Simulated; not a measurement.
# The 3-layer 1T-SnS2 (AA) under a gate, part 3 of 3

Wanted: Fermi level and gate voltage of the 3-layer 1T-SnS2 (AA) as it is charged.

Plane-wave DFT, PBE-D3(BJ), built-in PAW.

So far. Step 6 (Gated layer, added electrons 6×10¹³ per cm², start …): Against the uncharged case this takes +5.17 V.

### 7. Gated layer, added electrons 10×10¹³ per cm², start atoms

Contents of input.yaml:

```yaml
crystal:
  lattice:
    - [3.6678845806, 0.0, 0.0]
    - [-1.8339422903, 3.1764812249, 0.0]
    - [0.0, 0.0, 55.9940385474]
  atoms:
    - { symbol: S, position: [0.6666666667, 0.3333333333, 0.3696822115] }
    - { symbol: Sn, position: [0.0, 0.0, 0.3961572636] }
    - { symbol: S, position: [0.3333333333, 0.6666666667, 0.4225891768] }
    - { symbol: S, position: [0.6666666667, 0.3333333333, 0.4735828298] }
    - { symbol: Sn, position: [0.0, 0.0, 0.5] }
    - { symbol: S, position: [0.3333333333, 0.6666666667, 0.5264171702] }
    - { symbol: S, position: [0.6666666667, 0.3333333333, 0.5774108232] }
    - { symbol: Sn, position: [0.0, 0.0, 0.6038427364] }
    - { symbol: S, position: [0.3333333333, 0.6666666667, 0.6303177885] }
  periodic: [true, true, false]
  symmetry: { detect: true }
total_charge: -0.11651
kpoints:
  mp_grid: { grid: [48, 48, 1] }
hamiltonian:
  xc: pbe
  dispersion: d3bj
scf:
  occupations: { method: fermi_dirac, width: 0.02585 }
  convergence: { dr2_threshold: 1.0e-10 }
output:
  forces: true
  eigenvalues: true
  write_potential: true
  write_density: true
  volumetric_format: npy
external_charges:
  - { charge: 0, barrier: 10, axis: 3, height: 38.794, sigma: 0.25 }
  - { charge: 0.11651, axis: 3, height: 40.294, sigma: 0.5 }
```

The run is started by

```sh
> dft run input.yaml --threads 4 --pin off --max-ram 16384MiB --backend cpu --events-out ev --progress --plain --runs-dir out
```

Numbers of over 12 decimals in the logs are rounded to 6 here.

What it wrote:

```text
[...]
Crystal: 9 atoms, lattice volume = 652.385 Å³
Basis set: ecut = 420 eV, 12715 PW (Γ), exchange–correlation on 50×50×750 points (8 copies of the dense FFT grid, shifted against one another)
Bands: 49, of which v1, the nominal top of the filled ones, is band 39 counted from 1 (38 counted from 0)
Symmetry: 6 space group operations
k-points: 217 of 2304 (time reversal used)
[...]
--- Band table (eV; the first three rows and the last of 217) ---
  k-point 0: bands = [... 35 lower, -3.2476, -3.2476, -3.1519, -3.1519, -1.1045, -0.6215, -0.1041, 0.5335, ... 6 higher]
  k-point 1: bands = [... 35 lower, -3.2504, -3.2402, -3.1686, -3.1440, -1.0724, -0.6007, -0.0963, 0.5625, ... 6 higher]
  k-point 2: bands = [... 35 lower, -3.2444, -3.2220, -3.1968, -3.1242, -0.9834, -0.5424, -0.0763, 0.6455, ... 6 higher]
  k-point 216: bands = [... 35 lower, -3.8919, -3.8413, -3.4176, -3.3867, -0.9512, -0.5690, -0.1145, 2.3863, ... 6 higher]
[key lines of the parts left out:]
SCF converged after 16 iterations
Free energy (F): -23491.155507 eV
Fermi energy:    -1.585068 eV
```

The job ended after 11 min (4 threads of Arm Neoverse N1, shared host; peak memory 4.3 GiB).

Against the uncharged case this takes +8.04 V.

### 8. Gated layer, added electrons -1×10¹³ per cm², start atoms

Changes to input.yaml since step 7:

```diff
@@ -17,3 +17,3 @@
   symmetry: { detect: true }
-total_charge: -0.11651
+total_charge: 0.011651
 kpoints:
@@ -34,2 +34,2 @@
   - { charge: 0, barrier: 10, axis: 3, height: 38.794, sigma: 0.25 }
-  - { charge: 0.11651, axis: 3, height: 40.294, sigma: 0.5 }
+  - { charge: -0.011651, axis: 3, height: 40.294, sigma: 0.5 }
```

What it wrote:

```text
[...]
Crystal: 9 atoms, lattice volume = 652.385 Å³
Basis set: ecut = 420 eV, 12715 PW (Γ), exchange–correlation on 50×50×750 points (8 copies of the dense FFT grid, shifted against one another)
Bands: 48, of which v1, the nominal top of the filled ones, is band 39 counted from 1 (38 counted from 0)
Symmetry: 6 space group operations
k-points: 217 of 2304 (time reversal used)
[...]
--- Band table (eV; the first three rows and the last of 217) ---
  k-point 0: bands = [... 35 lower, -7.2770, -7.2462, -7.1790, -7.1790, -5.0153, -4.5475, -4.1185, -3.3738, ... 5 higher]
  k-point 1: bands = [... 35 lower, -7.2692, -7.2364, -7.1950, -7.1711, -4.9830, -4.5279, -4.1118, -3.3448, ... 5 higher]
  k-point 2: bands = [... 35 lower, -7.2626, -7.2499, -7.1983, -7.1516, -4.8930, -4.4739, -4.0949, -3.2616, ... 5 higher]
  k-point 216: bands = [... 35 lower, -7.8027, -7.7965, -7.4238, -7.4073, -4.9233, -4.5082, -4.1270, -1.5054, ... 5 higher]
[key lines of the parts left out:]
SCF converged after 16 iterations
Free energy (F): -23490.871293 eV
Fermi energy:    -6.974945 eV
```

Run time: 11 min. Hardware: 4 threads; peak memory 4.3 GiB.

Against the uncharged case this takes -1.49 V.

### 9. Gated layer, added electrons -3×10¹³ per cm², start atoms

Changes to input.yaml since step 8:

```diff
@@ -17,3 +17,3 @@
   symmetry: { detect: true }
-total_charge: 0.011651
+total_charge: 0.034953
 kpoints:
@@ -34,2 +34,2 @@
   - { charge: 0, barrier: 10, axis: 3, height: 38.794, sigma: 0.25 }
-  - { charge: -0.011651, axis: 3, height: 40.294, sigma: 0.5 }
+  - { charge: -0.034953, axis: 3, height: 40.294, sigma: 0.5 }
```

What it wrote:

```text
[...]
Crystal: 9 atoms, lattice volume = 652.385 Å³
Basis set: ecut = 420 eV, 12715 PW (Γ), exchange–correlation on 50×50×750 points (8 copies of the dense FFT grid, shifted against one another)
Bands: 48, of which v1, the nominal top of the filled ones, is band 39 counted from 1 (38 counted from 0)
Symmetry: 6 space group operations
k-points: 217 of 2304 (time reversal used)
[...]
--- Band table (eV; the first three rows and the last of 217) ---
  k-point 0: bands = [... 35 lower, -8.0575, -7.9906, -7.8792, -7.8792, -5.7776, -5.2865, -4.8674, -4.1589, ... 5 higher]
  k-point 1: bands = [... 35 lower, -8.0499, -7.9810, -7.8964, -7.8716, -5.7457, -5.2672, -4.8604, -4.1298, ... 5 higher]
  k-point 2: bands = [... 35 lower, -8.0307, -7.9793, -7.9308, -7.8528, -5.6570, -5.2138, -4.8426, -4.0463, ... 5 higher]
  k-point 216: bands = [... 35 lower, -8.5512, -8.5373, -8.1772, -8.1380, -5.6918, -5.2536, -4.8689, -2.2751, ... 5 higher]
[key lines of the parts left out:]
SCF converged after 15 iterations
Free energy (F): -23490.683075 eV
Fermi energy:    -7.739450 eV
```

Elapsed: 11 min, on 4 threads; peak memory 4.3 GiB.

Against the uncharged case this takes -3.05 V.

### 10. Gated layer, added electrons -6×10¹³ per cm²

Changes to input.yaml since step 9:

```diff
@@ -17,5 +17,8 @@
   symmetry: { detect: true }
-total_charge: 0.034953
+total_charge: 0.069906
 kpoints:
   mp_grid: { grid: [48, 48, 1] }
+  band_path:
+    path: [[0, 0, 0], [0.5, 0, 0], [0.33333333, 0.33333333, 0], [0, 0, 0]]
+    npoints: 16
 hamiltonian:
@@ -29,2 +32,3 @@
   eigenvalues: true
+  dos: { projected: true, e_range: [-3, 3], de: 0.01 }
   write_potential: true
@@ -32,4 +36,5 @@
   volumetric_format: npy
+  elf: true
 external_charges:
   - { charge: 0, barrier: 10, axis: 3, height: 38.794, sigma: 0.25 }
-  - { charge: -0.034953, axis: 3, height: 40.294, sigma: 0.5 }
+  - { charge: -0.069906, axis: 3, height: 40.294, sigma: 0.5 }
```

What it wrote:

```text
[...]
Crystal: 9 atoms, lattice volume = 652.385 Å³
Basis set: ecut = 420 eV, 12715 PW (Γ), exchange–correlation on 50×50×750 points (8 copies of the dense FFT grid, shifted against one another)
Bands: 48, of which v1, the nominal top of the filled ones, is band 39 counted from 1 (38 counted from 0)
Symmetry: 6 space group operations
k-points: 217 of 2304 (time reversal used)
[...]
--- Band table (eV; the first three rows and the last of 217) ---
  k-point 0: bands = [... 35 lower, -9.2077, -9.1050, -8.9710, -8.9710, -6.9160, -6.4052, -5.9886, -5.3127, ... 5 higher]
  k-point 1: bands = [... 35 lower, -9.2004, -9.0964, -8.9888, -8.9638, -6.8846, -6.3863, -5.9814, -5.2835, ... 5 higher]
  k-point 2: bands = [... 35 lower, -9.1817, -9.0870, -9.0338, -8.9460, -6.7971, -6.3342, -5.9624, -5.1999, ... 5 higher]
  k-point 216: bands = [... 35 lower, -9.6802, -9.6581, -9.3046, -9.2365, -6.8361, -6.3801, -5.9836, -3.4191, ... 5 higher]
[key lines of the parts left out:]
SCF converged after 17 iterations
Free energy (F): -23490.338315 eV
Fermi energy:    -8.867874 eV
```

Elapsed: 12 min, on 4 threads; peak memory 4.3 GiB.

Against the uncharged case this takes -5.33 V.

### 11. Gated layer, added electrons -10×10¹³ per cm²

Changes to input.yaml since step 10:

```diff
@@ -17,3 +17,3 @@
   symmetry: { detect: true }
-total_charge: 0.069906
+total_charge: 0.11651
 kpoints:
@@ -39,2 +39,2 @@
   - { charge: 0, barrier: 10, axis: 3, height: 38.794, sigma: 0.25 }
-  - { charge: -0.069906, axis: 3, height: 40.294, sigma: 0.5 }
+  - { charge: -0.11651, axis: 3, height: 40.294, sigma: 0.5 }
```

What it wrote:

```text
[...]
Crystal: 9 atoms, lattice volume = 652.385 Å³
Basis set: ecut = 420 eV, 12715 PW (Γ), exchange–correlation on 50×50×750 points (8 copies of the dense FFT grid, shifted against one another)
Bands: 48, of which v1, the nominal top of the filled ones, is band 39 counted from 1 (38 counted from 0)
Symmetry: 6 space group operations
k-points: 217 of 2304 (time reversal used)
[...]
k-point 0: bands = [... 35 lower, -10.7436, -10.5990, -10.4523, -10.4523, -8.4422, -7.9130, -7.4926, -6.8515, ... 5 higher]
  k-point 1: bands = [... 35 lower, -10.7367, -10.5916, -10.4707, -10.4456, -8.4112, -7.8947, -7.4849, -6.8223, ... 5 higher]
  k-point 2: bands = [... 35 lower, -10.7186, -10.5800, -10.5210, -10.4290, -8.3250, -7.8446, -7.4646, -6.7387, ... 5 higher]
  k-point 216: bands = [... 35 lower, -11.1983, -11.1693, -10.8167, -10.7089, -8.3682, -7.8967, -7.4804, -4.9505, ... 5 higher]
[key lines of the parts left out:]
SCF converged after 20 iterations
Free energy (F): -23489.762802 eV
Fermi energy:    -10.377491 eV
```

The job ended after 14 min (4 threads; peak memory 4.2 GiB; 55 min of CPU time).

The density of states has structure finer than the step of the table below, so its rows give means over 0.2 eV, whole bins alone (the curve runs from -3 to 1.99 eV). Peaks (eV: height): -0.70: 19.0, -0.50: 16.3, -0.43: 17.9, -0.38: 19.5, -0.31: 17.0, -0.28: 15.3, -0.04: 16.7.

Density of states against energy, zero at the Fermi level; means over each step:

energy (eV), density of states (states/eV a cell) and a bar:
```
     -2.8        6.5 ##############
     -2.6        7.3 ################
     -2.4        6.8 ###############
     -2.2        7.2 ################
     -2.0        5.3 ###########
     -1.8        6.1 #############
     -1.6        4.9 ###########
     -1.4        5.1 ###########
     -1.2        7.1 ###############
     -1.0        7.9 #################
     -0.8       11.0 ########################
     -0.6       11.3 ########################
     -0.4       13.8 ##############################
     -0.2        9.7 #####################
      0.0        3.4 #######
      0.2        0.0 
      0.4        0.0 
      0.6        0.0 
      0.8        0.0 
      1.0        0.0 
      1.2        0.0 
      1.4        1.0 ##
      1.6        1.6 ####
      1.8        2.6 ######
```

Against the uncharged case this takes -8.38 V.

### 12. The series together

This step: plane-wave DFT, PBE-D3(BJ), built-in PAW; charging by gates.

The potential behind each gate is read from every run and counted from the uncharged case.

Voltage on the gate against the layer's Fermi level, from the uncharged case. The gate voltage by added electrons:

```csv
added electrons (10¹³ per cm²),gate voltage (V)
-10.00,-8.38
-6.00,-5.33
-3.00,-3.05
-1.00,-1.49
0.00,0
1.00,1.45
3.00,2.97
6.00,5.17
10.00,8.04
```

Charge step over voltage step between neighbouring densities. Total capacitance against added electrons:

| added electrons (10¹³ per cm²) | total capacitance (µF/cm²) |
| --- | --- |
| -8.00 | 2.10 |
| -4.50 | 2.10 |
| -2.00 | 2.06 |
| -0.50 | 1.08 |
| 0.50 | 1.10 |
| 2.00 | 2.12 |
| 4.50 | 2.18 |
| 8.00 | 2.24 |

Work function of the face away from the gate. The work function of the far face by added electrons:

```
added electrons (1e13 /cm²)  work function of the far face (eV)
                     -10.00                                6.47
                      -6.00                                6.50
                      -3.00                                6.53
                      -1.00                                6.55
                       0.00                                5.92
                       1.00                                5.28
                       3.00                                5.29
                       6.00                                5.30
                      10.00                                5.30
```

By hand: 10¹³ electrons per cm² are 0.001 e/Å², which by Gauss's law end a field of 0.181 V/Å. At 10×10¹³ holes per cm² the field towards a gate is 1.810 V/Å, which over the 5 Å from the outer atoms would drop 9.05 V; the run needs 8.38 V.

### 13. The same run with other settings

This step: plane-wave DFT, PBE-D3(BJ), built-in PAW, but for the change named below.

A run with a changed input: it repeats the earlier run at 1 × 10¹³ added electrons per cm² with basis.xc_grid to 4, basis.ecutwfc to 22.0 Ry and hamiltonian.dispersion from d3bj to d4.

input.yaml, the sections that differ from step 11:

```yaml
total_charge: -0.011651
kpoints:
  mp_grid: { grid: [48, 48, 1] }
hamiltonian:
  xc: pbe
  dispersion: d4
output:
  forces: true
  eigenvalues: true
  write_potential: true
  write_density: true
  volumetric_format: npy
external_charges:
  - { charge: 0, barrier: 10, axis: 3, height: 38.794, sigma: 0.25 }
  - { charge: 0.011651, axis: 3, height: 40.294, sigma: 0.5 }
basis:
  xc_grid: 4
  ecutwfc: "22.0 Ry"
# crystal, scf: as in step 11
```

What it wrote:

```text
Warning: basis.ecutwfc = 299.325248705868 eV is below the records' recommended 420 eV, and the density's cutoff is lower with it unless basis.ecutrho_ratio is high enough to keep the records' density cutoff: compare with a run at a higher cutoff
[...]
Crystal: 9 atoms, lattice volume = 652.385 Å³
Basis set: ecut = 299.325248705868 eV, 7609 PW (Γ), exchange–correlation on 96×96×1280 points (64 copies of the dense FFT grid, shifted against one another)
Bands: 49, of which v1, the nominal top of the filled ones, is band 39 counted from 1 (38 counted from 0)
Symmetry: 6 space group operations
k-points: 217 of 2304 (time reversal used)
[...]
SCF iter   1: F=—  HF=-23492.576246 eV  |F-HF|=—  |Δ(HF+E_count)|=         —  Δρ=2.34e-2  dr2=5.27e0  ethr=3.10e-3  ⟨swp⟩=15.2  Hψ=78474  notcnv=0  defer=11
[...]
SCF iter  16: F=-23491.070672 eV  HF=-23491.070672 eV  |F-HF|=3.24e-10  |Δ(HF+E_count)|=   1.43e-9  Δρ=3.07e-8  dr2=5.46e-12  ethr=1.00e-12  ⟨swp⟩=9.5  Hψ=87927  notcnv=0
SCF 1 converged in 16 iterations: F = -23491.070672 eV  dr2 = 5.46e-12
[...]
SCF converged after 16 iterations
Free energy (F): -23491.070672 eV
[...]
Internal energy: -23491.069792 eV  (E = F + TS)
E sigma→0 (E₀):  -23491.070232 eV
Entropy (-TS):   -0.000880 eV (-0.098 meV/atom)
Fermi energy:    -4.873046 eV
[...]
--- Forces (eV/Å), atoms and charges each counted from 1 ---
  atom   1  S      0.00000000    -0.00000000    -0.00738184
  atom   2  Sn    -0.00000000     0.00000000    -0.00174100
  atom   3  S     -0.00000000     0.00000000     0.01218410
  atom   4  S     -0.00000000    -0.00000000    -0.01367414
  atom   5  Sn    -0.00000000     0.00000000    -0.01189845
  atom   6  S      0.00000000     0.00000000     0.02525648
  atom   7  S      0.00000000    -0.00000000     0.00380376
  atom   8  Sn    -0.00000000    -0.00000000    -0.04380537
  atom   9  S      0.00000000     0.00000000     0.03331401
  external charge   1     0.00000000     0.00000000     0.00499255
  external charge   2     0.00000000     0.00000000    -0.00105018
  max |Σ_I F_I| component, the external charges' with the atoms': 7.97e-8 eV/Å
--- Band table (eV; the first three rows and the last of 217) ---
  k-point 0: bands = [... 35 lower, -6.5206, -6.4942, -6.4549, -6.4549, -4.2679, -3.8213, -3.3652, -2.6002, ... 6 higher]
  k-point 1: bands = [... 35 lower, -6.5127, -6.4856, -6.4682, -6.4466, -4.2353, -3.8018, -3.3584, -2.5718, ... 6 higher]
  k-point 2: bands = [... 35 lower, -6.5305, -6.4933, -6.4482, -6.4260, -4.1444, -3.7475, -3.3414, -2.4883, ... 6 higher]
  k-point 216: bands = [... 35 lower, -7.0733, -7.0660, -6.6698, -6.6599, -4.1645, -3.7783, -3.3777, -0.7429, ... 6 higher]
```

Wall time 7.2 min (4 threads); peak memory 3.1 GiB; 29 min of CPU time.

```csv
quantity,this run,earlier run,difference
"potential beyond the upper barrier and gate, less the barrier, from the Fermi level (eV)",4.456,4.451,0.0052
```

Nothing in the table moves by 0.01 in its unit.

The change did no harm here.

### 14. A changed input: basis.ecutrho_ratio = 8

This step: plane-wave DFT, PBE-D3(BJ), built-in PAW.

Another changed input: it repeats the earlier run at 1 × 10¹³ added electrons per cm² with basis.ecutrho_ratio to 8.

Changes to input.yaml since step 13:

```diff
@@ -22,3 +22,3 @@
   xc: pbe
-  dispersion: d4
+  dispersion: d3bj
 scf:
@@ -36,3 +36,2 @@
 basis:
-  xc_grid: 4
-  ecutwfc: "22.0 Ry"
+  ecutrho_ratio: 8
```

What it wrote:

```text
[...]
Crystal: 9 atoms, lattice volume = 652.385 Å³
Basis set: ecut = 420 eV, 12715 PW (Γ), exchange–correlation on 72×72×1080 points (8 copies of the dense FFT grid, shifted against one another)
Bands: 49, of which v1, the nominal top of the filled ones, is band 39 counted from 1 (38 counted from 0)
Symmetry: 6 space group operations
k-points: 217 of 2304 (time reversal used)
[...]
SCF iter   1: F=—  HF=-23492.510444 eV  |F-HF|=—  |Δ(HF+E_count)|=         —  Δρ=2.36e-2  dr2=5.27e0  ethr=3.10e-3  ⟨swp⟩=15.9  Hψ=81593  notcnv=0  defer=9
[...]
SCF iter  16: F=-23491.009115 eV  HF=-23491.009115 eV  |F-HF|=7.24e-10  |Δ(HF+E_count)|=  2.07e-10  Δρ=2.19e-8  dr2=1.27e-11  ethr=1.00e-12  ⟨swp⟩=8.2  Hψ=62217  notcnv=0
SCF 1 converged in 16 iterations: F = -23491.009115 eV  dr2 = 1.27e-11
[...]
SCF converged after 16 iterations
Free energy (F): -23491.009115 eV
[...]
Internal energy: -23491.008234 eV  (E = F + TS)
E sigma→0 (E₀):  -23491.008674 eV
Entropy (-TS):   -0.000880 eV (-0.098 meV/atom)
Fermi energy:    -4.866931 eV
[...]
--- Forces (eV/Å), atoms and charges each counted from 1 ---
  atom   1  S      0.00000000    -0.00000000     0.00161275
  atom   2  Sn    -0.00000000     0.00000000    -0.00301754
  atom   3  S      0.00000000     0.00000000     0.00139538
  atom   4  S      0.00000000    -0.00000000     0.00466914
  atom   5  Sn    -0.00000000     0.00000000    -0.01188319
  atom   6  S      0.00000000     0.00000000     0.00689890
  atom   7  S      0.00000000    -0.00000000     0.01458703
  atom   8  Sn    -0.00000000    -0.00000000    -0.04248447
  atom   9  S      0.00000000     0.00000000     0.02431014
  external charge   1     0.00000000     0.00000000     0.00496598
  external charge   2     0.00000000     0.00000000    -0.00105387
  max |Σ_I F_I| component, the external charges' with the atoms': 2.62e-7 eV/Å
--- Band table (eV; the first three rows and the last of 217) ---
  k-point 0: bands = [... 35 lower, -6.5141, -6.4939, -6.4482, -6.4482, -4.2609, -3.8146, -3.3579, -2.6074, ... 6 higher]
  k-point 1: bands = [... 35 lower, -6.5064, -6.4841, -6.4628, -6.4401, -4.2283, -3.7950, -3.3511, -2.5782, ... 6 higher]
  k-point 2: bands = [... 35 lower, -6.5250, -6.4876, -6.4474, -6.4201, -4.1375, -3.7408, -3.3341, -2.4945, ... 6 higher]
  k-point 216: bands = [... 35 lower, -7.0687, -7.0614, -6.6649, -6.6550, -4.1592, -3.7728, -3.3718, -0.7462, ... 6 higher]
```

The job ended after 12 min (4 threads; peak memory 4.7 GiB; 46 min of CPU time).

This step gave:

| Quantity | Value |
| --- | --- |
| energy at zero smearing | -23491.0087 eV |
| potential beyond the upper barrier and gate, less the barrier, from the Fermi level | 4.451 eV |

```
                                                                                quantity  this run  earlier run  difference
potential beyond the upper barrier and gate, less the barrier, from the Fermi level (eV)     4.451        4.451           0
```

Nothing in the table moves by 0.01 in its unit.

### 15. Outcome

| Property | Result |
| --- | --- |
| gap with uncharged gates | 1.46 eV |
| gate voltage at 10×10¹³ holes per cm² | -8.38 V |
| gate voltage at 10×10¹³ electrons per cm² | +8.04 V |
| total capacitance near 8×10¹³ holes per cm² | 2.10 µF/cm² |

Putting 10×10¹³ holes per cm² on the layer takes -8.38 V on the gate; how far the Fermi level moves against the bands is taken for single layers without spin and with an even electron count alone. Between the first holes and the first electrons the voltage runs over 2.94 V: the drop across the plates for that charge, plus the way of the Fermi level through the region of the 1.46 eV gap. The zero of the voltage lies where the smearing puts the uncharged Fermi level. Plates 5 Å apart would give 1.77 µF/cm² in vacuum; the computed total runs from 1.1 to 2.24 µF/cm². A value over that of the plates means that the screening charge has its centre outside the outer atoms; a low density of states works the other way. Few carriers sample few k-points, so the slopes at the lowest densities depend on the mesh and on the temperature. The gates are charged sheets behind model barriers, not atoms. Atoms moved by up to 1.6 Å in the relaxation, so the end structure is to be read from its coordinates and not from the name. Spin-orbit coupling is left out, which matters for the bands of elements this heavy.

[Logs are printed without paths, hosts, clocks, repeated set-up lines and the standing remarks that a program may print on its own settings, such as how far it seeks lower states.]

[Hosts, paths, dates, database ids (printed as entryN), source tags and the programs' standing remarks are cut or masked in the printed files.]

[Maps of the electrostatic potential energy from the program leave out the sawtooth potential of an applied field or a dipole correction, so their vacuum need not be flat; planar profiles and work functions include it.]
